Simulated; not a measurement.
# B on Ti(0001): change of the work function

Wanted: Δφ(θ) for B/Ti(0001), starting from the fcc site.

Calculated with an electronic-structure code; plane-wave DFT, PBE, built-in PAW.

Report form: the programs' logs are mostly left out.

### 1. Set-up

The cell holds 4 atoms: 4 Ti. Its edges and angles: a = 2.950 Å, b = 2.950 Å, c = 25.027 Å, α = 90.0°, β = 90.0°, γ = 60.0°. Vacuum lies along c.

As a file:

```cif
data_structure
_symmetry_space_group_name_H-M 'P 1'
_symmetry_Int_Tables_number 1
_cell_length_a 2.9500
_cell_length_b 2.9500
_cell_length_c 25.0269
_cell_angle_alpha 90.000
_cell_angle_beta 90.000
_cell_angle_gamma 60.000
_cell_volume 188.62
loop_
_atom_site_label
_atom_site_type_symbol
_atom_site_fract_x
_atom_site_fract_y
_atom_site_fract_z
_atom_site_occupancy
Ti1 Ti 0.66667 0.66667 0.35961 1
Ti2 Ti 0.00000 0.00000 0.45320 1
Ti3 Ti 0.66667 0.66667 0.54680 1
Ti4 Ti 0.00000 0.00000 0.64039 1
```

### 2. The clean slab

The bare slab comes first, as the zero from which every change is counted. The two lowest layers are held at bulk places and the upper ones relax. The dipole correction removes the false field that a one-sided slab makes across the periodic vacuum, so each face gets a flat vacuum level of its own.

Contents of input.yaml:

```yaml
crystal:
  lattice:
    - [2.95, 0.0, 0.0]
    - [1.475, 2.5547749412, 0.0]
    - [0.0, 0.0, 25.0269]
  atoms:
    - { symbol: Ti, position: [0.6666666667, 0.6666666667, 0.3596130564] }
    - { symbol: Ti, position: [0.0, 0.0, 0.4532043521] }
    - { symbol: Ti, position: [0.6666666667, 0.6666666667, 0.5467956479] }
    - { symbol: Ti, position: [0.0, 0.0, 0.6403869436] }
kpoints:
  mp_grid: { grid: [12, 12, 1] }
hamiltonian:
  xc: pbe
scf:
  occupations: { method: fermi_dirac, width: 0.1 }
  convergence: { dr2_threshold: 1.0e-08 }
efield:
  axis: 3
  dipole_correction: true
  ramp_position: 0.97
  ramp_width: 0.06
relax:
  f_tol: 0.02
  max_steps: 60
  constraints: [{ sites: [0, 1] }]
output:
  write_potential: true
  write_density: true
  volumetric_format: npy
```

The run is started by

```
$ dft run input.yaml --threads 4 --pin off --max-ram 16384MiB --backend cpu --events-out ev --progress --plain --runs-dir out
```

Wall time 9.7 s (4 threads of Arm Neoverse V1, shared host); peak memory 0.51 GiB.

Step by step:

| step | energy less that of the first step (eV) | largest force component (eV/Å) |
| --- | --- | --- |
| 1 | 0.0000 | 0.6136 |
| 2 | -0.0393 | 0.4318 |
| 3 | -0.0561 | 0.0119 |

Forces are held to the 6 operations that the run works with; a distortion that breaks them can't arise in this run.

The atoms that moved most (Å):

| atom | dx | dy | dz | length |
| --- | --- | --- | --- | --- |
| Ti4 | 0.000 | 0.000 | -0.106 | 0.106 |
| Ti3 | 0.000 | 0.000 | 0.068 | 0.068 |

Numbers from this step:

```yaml
energy_at_zero_smearing: -9996.7499 eV
work_function_upper_face: 4.373 eV
work_function_lower_face: 4.423 eV
dipole_along_the_normal: 0.002104 e·Å
step_between_the_vacuum_levels: -0.05051 eV
```

Running mean over 2.342 Å of the planar mean; the ramp of the sawtooth is left out. The electron's electrostatic potential energy less the Fermi level by z:

| z (Å) | electron's electrostatic potential energy less the Fermi level (eV) |
| --- | --- |
| 3.5 | 4.42 |
| 4.0 | 4.42 |
| 4.5 | 4.42 |
| 5.0 | 4.40 |
| 5.5 | 4.36 |
| 6.0 | 4.24 |
| 6.5 | 3.89 |
| 7.0 | 2.89 |
| 7.5 | 0.393 |
| 8.0 | -3.13 |
| 8.5 | -5.88 |
| 9.0 | -6.74 |
| 9.5 | -6.71 |
| 10.0 | -6.59 |
| 10.5 | -6.56 |
| 11.0 | -6.58 |
| 11.5 | -6.56 |
| 12.0 | -6.38 |
| 12.5 | -6.24 |
| 13.0 | -6.32 |
| 13.5 | -6.57 |
| 14.0 | -6.94 |
| 14.5 | -7.53 |
| 15.0 | -7.68 |
| 15.5 | -7.32 |
| 16.0 | -6.81 |
| 16.5 | -5.57 |
| 17.0 | -2.61 |
| 17.5 | 0.849 |
| 18.0 | 3.07 |
| 18.5 | 3.92 |
| 19.0 | 4.22 |
| 19.5 | 4.32 |
| 20.0 | 4.36 |
| 20.5 | 4.37 |
| 21.0 | 4.37 |
| 21.5 | 4.37 |

The relaxation took 3 steps and lowered the energy by 0.056 eV; the largest force on the free atoms ends at 0.012 eV/Å.

The work function of the upper face is 4.37 eV.

### 3. Adsorbate added, k-mesh 4×4×1, coverage 0.111 ML

System of this step: B/Ti(0001). The cell holds 37 atoms: 36 Ti and 1 B. Its edges and angles: a = 8.850 Å, b = 8.850 Å, c = 26.769 Å, α = 90.0°, β = 90.0°, γ = 60.0°. Vacuum lies along c.

The clean slab as it ended is repeated in the plane and the adsorbate is set on one face; the cell's size fixes the coverage, and the k-mesh shrinks with it to keep the sampling density about even. Adsorbate and upper layers relax, since the dipole depends on the height.

Contents of input.yaml:

```yaml
crystal:
  lattice:
    - [8.8500000001, 0.0, 0.0]
    - [4.425, 7.6643248235, 0.0]
    - [0.0, 0.0, 26.7693427757]
  atoms:
    - { symbol: Ti, position: [0.2222222222, 0.2222222222, 0.3362054898] }
    - { symbol: Ti, position: [0.0, 0.0, 0.4237048363] }
    - { symbol: Ti, position: [0.2222222222, 0.2222222222, 0.5137445445] }
    - { symbol: Ti, position: [0.0, 0.0, 0.5947579219] }
    - { symbol: Ti, position: [0.2222222222, 0.5555555556, 0.3362054898] }
    - { symbol: Ti, position: [0.0, 0.3333333333, 0.4237048363] }
    - { symbol: Ti, position: [0.2222222222, 0.5555555556, 0.5137445445] }
    - { symbol: Ti, position: [0.0, 0.3333333333, 0.5947579219] }
[... 25 atom lines left out ...]
    - { symbol: Ti, position: [0.6666666667, 0.6666666667, 0.4237048363] }
    - { symbol: Ti, position: [0.8888888889, 0.8888888889, 0.5137445445] }
    - { symbol: Ti, position: [0.6666666667, 0.6666666667, 0.5947579219] }
    - { symbol: B, position: [0.1111111111, 0.1111111111, 0.6637945102] }
kpoints:
  mp_grid: { grid: [4, 4, 1] }
hamiltonian:
  xc: pbe
scf:
  occupations: { method: fermi_dirac, width: 0.1 }
  convergence: { dr2_threshold: 1.0e-08 }
efield:
  axis: 3
  dipole_correction: true
  ramp_position: 0.97
  ramp_width: 0.06
relax:
  f_tol: 0.02
  max_steps: 60
  constraints:
    - { sites: [0, 1, 4, 5, 8, 9, 12, 13, 16, 17, 20, 21, 24, 25, 28, 29, 32, 33] }
output:
  write_potential: true
  write_density: true
  volumetric_format: npy
```

Run time: 14 min. Hardware: 4 threads; peak memory 7.7 GiB; 39 min of CPU time.

The steps of the relaxation:

| step | energy less that of the first step (eV) | largest force component (eV/Å) |
| --- | --- | --- |
| 1 | 0.0000 | 2.7629 |
| 2 | -0.6956 | 1.9666 |
| 3 | -0.9792 | 0.3986 |
| 4 | -1.0667 | 0.0734 |
| 5 | -1.0757 | 0.0441 |
| 6 | -1.0773 | 0.0109 |

Forces are held to the 6 operations that the run works with; a distortion that breaks them can't arise in this run.

The atoms that moved most (Å):

| atom | dx | dy | dz | length |
| --- | --- | --- | --- | --- |
| B37 | 0.000 | 0.000 | -0.636 | 0.636 |
| Ti32 | 0.037 | -0.021 | 0.084 | 0.094 |
| Ti20 | -0.037 | -0.021 | 0.084 | 0.094 |
| Ti24 | 0.000 | 0.043 | 0.084 | 0.094 |
| Ti31 | 0.000 | 0.033 | -0.060 | 0.069 |
| Ti35 | -0.029 | -0.017 | -0.060 | 0.069 |
| Ti23 | 0.029 | -0.017 | -0.060 | 0.069 |
| Ti15 | 0.000 | 0.008 | 0.049 | 0.049 |

Final coordinates:

```xyz
37
Lattice="8.8500 0.0000 0.0000 4.4250 7.6643 0.0000 0.0000 0.0000 26.7693" Properties=species:S:1:pos:R:3
Ti    2.9500    1.7032    9.0000
Ti    0.0000    0.0000   11.3423
Ti    2.9869    1.7245   13.7287
Ti   -0.0286   -0.0165   15.8947
Ti    4.4250    4.2580    9.0000
Ti    1.4750    2.5548   11.3423
Ti    4.4322    4.2538   13.8012
Ti    1.4750    2.5878   15.8947
Ti    5.9000    6.8127    9.0000
Ti    2.9500    5.1095   11.3423
Ti    5.9000    6.7701   13.7287
Ti    2.9273    5.1227   15.9247
Ti    5.9000    1.7032    9.0000
Ti    2.9500    0.0000   11.3423
Ti    5.9000    1.7115   13.8012
Ti    2.9786   -0.0165   15.8947
Ti    7.3750    4.2580    9.0000
Ti    4.4250    2.5548   11.3423
Ti    7.3678    4.2538   13.8012
Ti    4.3878    2.5333   16.0048
Ti    8.8500    6.8127    9.0000
Ti    5.9000    5.1095   11.3423
Ti    8.8789    6.7960   13.6923
Ti    5.9000    5.1525   16.0048
Ti    8.8500    1.7032    9.0000
Ti    5.9000    0.0000   11.3423
Ti    8.8131    1.7245   13.7287
Ti    5.9000   -0.0262   15.9247
Ti   10.3250    4.2580    9.0000
Ti    7.3750    2.5548   11.3423
Ti   10.3250    4.2914   13.6923
Ti    7.4122    2.5333   16.0048
Ti   11.8000    6.8127    9.0000
Ti    8.8500    5.1095   11.3423
Ti   11.7711    6.7960   13.6923
Ti    8.8727    5.1227   15.9247
B     1.4750    0.8516   17.1337
```

This step gave:

- energy at zero smearing: -90125.7697 eV
- work function, upper face: 4.661 eV
- work function, lower face: 4.417 eV
- dipole along the normal: -0.09121 e·Å
- step between the vacuum levels: 0.2433 eV

Running mean over 2.342 Å of the planar mean; the ramp of the sawtooth is left out. Table of electron's electrostatic potential energy less the Fermi level by z:

| z (Å) | electron's electrostatic potential energy less the Fermi level (eV) |
| --- | --- |
| 4 | 4.42 |
| 5 | 4.40 |
| 6 | 4.23 |
| 7 | 2.90 |
| 8 | -3.13 |
| 9 | -6.73 |
| 10 | -6.59 |
| 11 | -6.58 |
| 12 | -6.43 |
| 13 | -6.38 |
| 14 | -6.87 |
| 15 | -7.45 |
| 16 | -6.92 |
| 17 | -3.03 |
| 18 | 2.87 |
| 19 | 4.45 |
| 20 | 4.64 |
| 21 | 4.66 |
| 22 | 4.66 |
| 23 | 4.66 |

The relaxation took 6 steps and lowered the energy by 1.1 eV; the largest force on the free atoms ends at 0.011 eV/Å.

The covered face has 4.66 eV, +0.29 eV against the clean one; the bare back face has moved by -0.01 eV, a measure of how thin the slab is.

### 4. Adsorbate added, k-mesh 6×6×1, coverage 0.25 ML

System of this step: B/Ti(0001). The cell holds 17 atoms: 16 Ti and 1 B. Its edges and angles: a = 5.900 Å, b = 5.900 Å, c = 26.769 Å, α = 90.0°, β = 90.0°, γ = 60.0°. Vacuum lies along c.

Another coverage, to see how the dipoles act on each other as their distance changes.

Contents of input.yaml:

```yaml
crystal:
  lattice:
    - [5.9, 0.0, 0.0]
    - [2.95, 5.1095498824, 0.0]
    - [0.0, 0.0, 26.7693427757]
  atoms:
    - { symbol: Ti, position: [0.3333333333, 0.3333333333, 0.3362054898] }
    - { symbol: Ti, position: [0.0, 0.0, 0.4237048363] }
    - { symbol: Ti, position: [0.3333333333, 0.3333333333, 0.5137445445] }
    - { symbol: Ti, position: [0.0, 0.0, 0.5947579219] }
    - { symbol: Ti, position: [0.3333333333, 0.8333333333, 0.3362054898] }
    - { symbol: Ti, position: [0.0, 0.5, 0.4237048363] }
    - { symbol: Ti, position: [0.3333333333, 0.8333333333, 0.5137445445] }
    - { symbol: Ti, position: [0.0, 0.5, 0.5947579219] }
    - { symbol: Ti, position: [0.8333333333, 0.3333333333, 0.3362054898] }
    - { symbol: Ti, position: [0.5, 0.0, 0.4237048363] }
    - { symbol: Ti, position: [0.8333333333, 0.3333333333, 0.5137445445] }
    - { symbol: Ti, position: [0.5, 0.0, 0.5947579219] }
    - { symbol: Ti, position: [0.8333333333, 0.8333333333, 0.3362054898] }
    - { symbol: Ti, position: [0.5, 0.5, 0.4237048363] }
    - { symbol: Ti, position: [0.8333333333, 0.8333333333, 0.5137445445] }
    - { symbol: Ti, position: [0.5, 0.5, 0.5947579219] }
    - { symbol: B, position: [0.1666666667, 0.1666666667, 0.6637945102] }
kpoints:
  mp_grid: { grid: [6, 6, 1] }
hamiltonian:
  xc: pbe
scf:
  occupations: { method: fermi_dirac, width: 0.1 }
  convergence: { dr2_threshold: 1.0e-08 }
efield:
  axis: 3
  dipole_correction: true
  ramp_position: 0.97
  ramp_width: 0.06
relax:
  f_tol: 0.02
  max_steps: 60
  constraints: [{ sites: [0, 1, 4, 5, 8, 9, 12, 13] }]
output:
  dos: { projected: true, e_range: [-8, 4] }
  write_potential: true
  write_density: true
  volumetric_format: npy
  elf: true
```

The job ended after 2.2 min (4 threads; peak memory 2.3 GiB).

The steps of the relaxation:

| step | energy less that of the first step (eV) | largest force component (eV/Å) |
| --- | --- | --- |
| 1 | 0.0000 | 2.7385 |
| 2 | -0.7572 | 1.9376 |
| 3 | -1.0374 | 0.2646 |
| 4 | -1.1074 | 0.1152 |
| 5 | -1.1180 | 0.0529 |
| 6 | -1.1184 | 0.0059 |

Forces are held to the 6 operations that the run works with; a distortion that breaks them can't arise in this run.

The atoms that moved most (Å):

| atom | dx | dy | dz | length |
| --- | --- | --- | --- | --- |
| B17 | 0.000 | 0.000 | -0.565 | 0.565 |
| Ti16 | 0.000 | 0.000 | 0.203 | 0.203 |
| Ti15 | 0.000 | 0.000 | -0.102 | 0.102 |
| Ti11 | -0.054 | 0.031 | 0.007 | 0.063 |
| Ti3 | 0.054 | 0.031 | 0.007 | 0.063 |
| Ti7 | 0.000 | -0.063 | 0.007 | 0.063 |
| Ti8 | 0.000 | 0.002 | 0.010 | 0.010 |
| Ti4 | -0.002 | -0.001 | 0.010 | 0.010 |

Final coordinates:

```
Ti B
1.0
     5.90000    0.00000    0.00000
     2.95000    5.10955    0.00000
     0.00000    0.00000   26.76934
Ti B
16 1
Direct
  0.33333 0.33333 0.33621
  0.00000 0.00000 0.42370
  0.33946 0.33946 0.51401
  0.99978 0.99978 0.59513
  0.33333 0.83333 0.33621
  0.00000 0.50000 0.42370
  0.33946 0.82107 0.51401
  0.99978 0.50043 0.59513
  0.83333 0.33333 0.33621
  0.50000 0.00000 0.42370
  0.82107 0.33946 0.51401
  0.50043 0.99978 0.59513
  0.83333 0.83333 0.33621
  0.50000 0.50000 0.42370
  0.83333 0.83333 0.50993
  0.50000 0.50000 0.60233
  0.16667 0.16667 0.64267
```

This step gave:

- energy at zero smearing: -40141.9803 eV
- work function, upper face: 5.098 eV
- work function, lower face: 4.416 eV
- dipole along the normal: -0.1137 e·Å
- step between the vacuum levels: 0.6822 eV

The density of states has structure finer than the step of the table below, so its rows give means over 0.25 eV, whole bins alone (the curve runs from -8 to 0.81 eV). Peaks (eV: height): -0.960: 56.1, -0.870: 47.7, -0.780: 78.7, -0.720: 47.5, 0.180: 46.3, 0.390: 47.6, 0.750: 48.5.

Table of density of states by energy, zero at the Fermi level; means over each step:

energy (eV), density of states (states/eV a cell) and a bar:
```
    -6.50        0.0 
    -6.25        0.4 
    -6.00        2.1 ##
    -5.75        4.4 ####
    -5.50        0.5 
    -5.25        1.3 #
    -5.00        1.4 #
    -4.75        1.4 #
    -4.50        2.0 ##
    -4.25        2.4 ##
    -4.00        2.9 ##
    -3.75        4.4 ####
    -3.50        3.2 ###
    -3.25        2.1 ##
    -3.00        7.9 ######
    -2.75        7.7 ######
    -2.50        8.1 ######
    -2.25       16.8 #############
    -2.00       17.7 ##############
    -1.75       21.1 #################
    -1.50       17.3 ##############
    -1.25       18.1 ##############
    -1.00       28.8 #######################
    -0.75       37.7 ##############################
    -0.50       21.3 #################
    -0.25       24.1 ###################
     0.00       26.6 #####################
     0.25       35.5 ############################
     0.50       30.9 #########################
```

Projected DOS per atom over height of the atomic layer and energy from the Fermi level. Layers: Ti4 Ti4 Ti4 Ti4 B from below.

Ten even steps from '_' (0.00 states/eV) to '@' (2.68 states/eV), each cell a mean:
```
@@##****..
@@++++**::
%%==--++==
++++++**--
**++++++++
----==--::
--====--::
--====--::
........__
........__
__________
____..____
__________
__________
__________
__________
______..##
________..
__________
__________
__________
__________
```
Columns: height of the atomic layer (Å) from 9 to 17.2 (not evenly spaced); rows upwards: energy from the Fermi level (eV) from -7.96 to 0.745.

Electrostatic potential energy in the ca plane at fractional y = 0.000, with atoms of Ti within 0.2 Å of it. With pseudopotentials it is smooth inside the atoms' cores, unlike the true potential.

Ten even steps from '0' (-35 eV) to '9' (7 eV), each cell a mean:
```
88998500016899998730003799999999999999999999
88888731247888888852126899999999999999999999
66788876678876678887678899999999999999999999
54578988888875468888888999999999999999999999
55688887788875568888788999999999999999999999
77788754468887778875347899999999999999999999
88888610026888888741004799999999999999999999
99998400015899998720002789999999999999999999
88998500016899998730003799999999999999999999
88888731247888888852126899999999999999999999
66788876678887678887678889999999999999999999
54578988889886568888888888999999999999999999
55688887788886668888888889999999999999999999
77788754468888788875457889999999999999999999
88888610026898888741014799999999999999999999
99998400015899998720002799999999999999999999
```
Columns run along c (16.0 Å, from fractional 0.32 to 0.92 of the cell; values clipped at the 3rd and 97th percentile), rows up along a (5.9 Å). Atoms in or near the plane, at fractional coordinates: Ti at (0.42, 0.00), Ti at (0.60, 0.00), Ti at (0.42, 0.50), Ti at (0.60, 0.50).

Valence density in the ca plane at fractional y = 0.000, with atoms of Ti within 0.2 Å of it. It is the smooth field of the valence electrons, not physical close to the nuclei.

Ten steps, logarithmic in the rise over the least value, from '0' (0.00 × 1e0 e/Å³) to '9' (9.79 × 1e0 e/Å³), each cell a mean:
```
22222489973222222368985210000000000000000000
22222357642222222236763100000000000000000000
33322223322223322223332100000000000000000000
34322222222224432222221100000000000000000000
34322222222223432222221100000000000000000000
23222245532222322234542100000000000000000000
22222378863222222258874100000000000000000000
22222589973222222369996210000000000000000000
22222489973222222368985211000000000000000000
22222357642222222236764221100000000000000000
33322223322222322223333332100000000000000000
34322222222223332222233332100000000000000000
34322222222222332222233332100000000000000000
23222245532222222234543321100000000000000000
22222378863222222257874221000000000000000000
22222589973222222369996210000000000000000000
```
Columns run along c (16.0 Å, from fractional 0.32 to 0.92 of the cell), rows up along a (5.9 Å). Atoms in or near the plane, at fractional coordinates: Ti at (0.42, 0.00), Ti at (0.60, 0.00), Ti at (0.42, 0.50), Ti at (0.60, 0.50).

ELF in the ca plane at fractional y = 0.000, with atoms of Ti within 0.2 Å of it. It is the smooth field of the valence electrons, not physical close to the nuclei.

Ten even steps from '0' (0.00) to '9' (0.87), each cell a mean:
```
56663364562366676246365101100000000000000000
22343146531332234225652001000000000000000000
12123312123211112321211221100000000000000000
23113532245212311443234442100000000000000000
22113422234212212332123332100000000000000000
11233123322321123213431111000000000000000000
34553266651344455236663000000000000000000000
67763361362367886254055111110000000000000000
56663364562366786246364135431000000000000000
22343146531332334224542478753100000000000000
12123212113311112321225899864100000000000000
33113532245311211343358999864200000000000000
22113422224311111332247999864200000000000000
11233123322321123212333688753100000000000000
34553266651355565236663256642100000000000000
67763361362367886254155113321000000000000000
```
Columns run along c (16.0 Å, from fractional 0.32 to 0.92 of the cell), rows up along a (5.9 Å). Atoms in or near the plane, at fractional coordinates: Ti at (0.42, 0.00), Ti at (0.60, 0.00), Ti at (0.42, 0.50), Ti at (0.60, 0.50).

The relaxation took 6 steps and lowered the energy by 1.1 eV; the largest force on the free atoms ends at 0.0059 eV/Å.

By hand: a sheet of dipoles makes a step −p/(ε₀A) in the electron's potential. With e/ε₀ = 180.95 V·Å, p = -0.1137 e·Å and A = 30.15 Å², that is −180.95 × (-0.1137) / 30.15 = +0.682 eV, and the two vacuum levels of the run differ by +0.682 eV.

The covered face has 5.10 eV, +0.72 eV against the clean one; the bare back face has moved by -0.01 eV, a measure of how thin the slab is.

(Continued in part 2 of 2.)

[Logs are printed without paths, hosts, clocks, repeated set-up lines and the standing remarks that a program may print on its own settings, such as how far it seeks lower states.]

[Hosts, paths, dates, database ids (printed as entryN), source tags and the programs' standing remarks are cut or masked in the printed files.]

[Maps of the electrostatic potential energy from the program leave out the sawtooth potential of an applied field or a dipole correction, so their vacuum need not be flat; planar profiles and work functions include it.]

[The density of states shown here was stored with 400 of the rows of the run's finer table, so its peaks can read low, often by over a quarter, or be missed, and its means over a window can be off by a tenth or more.]
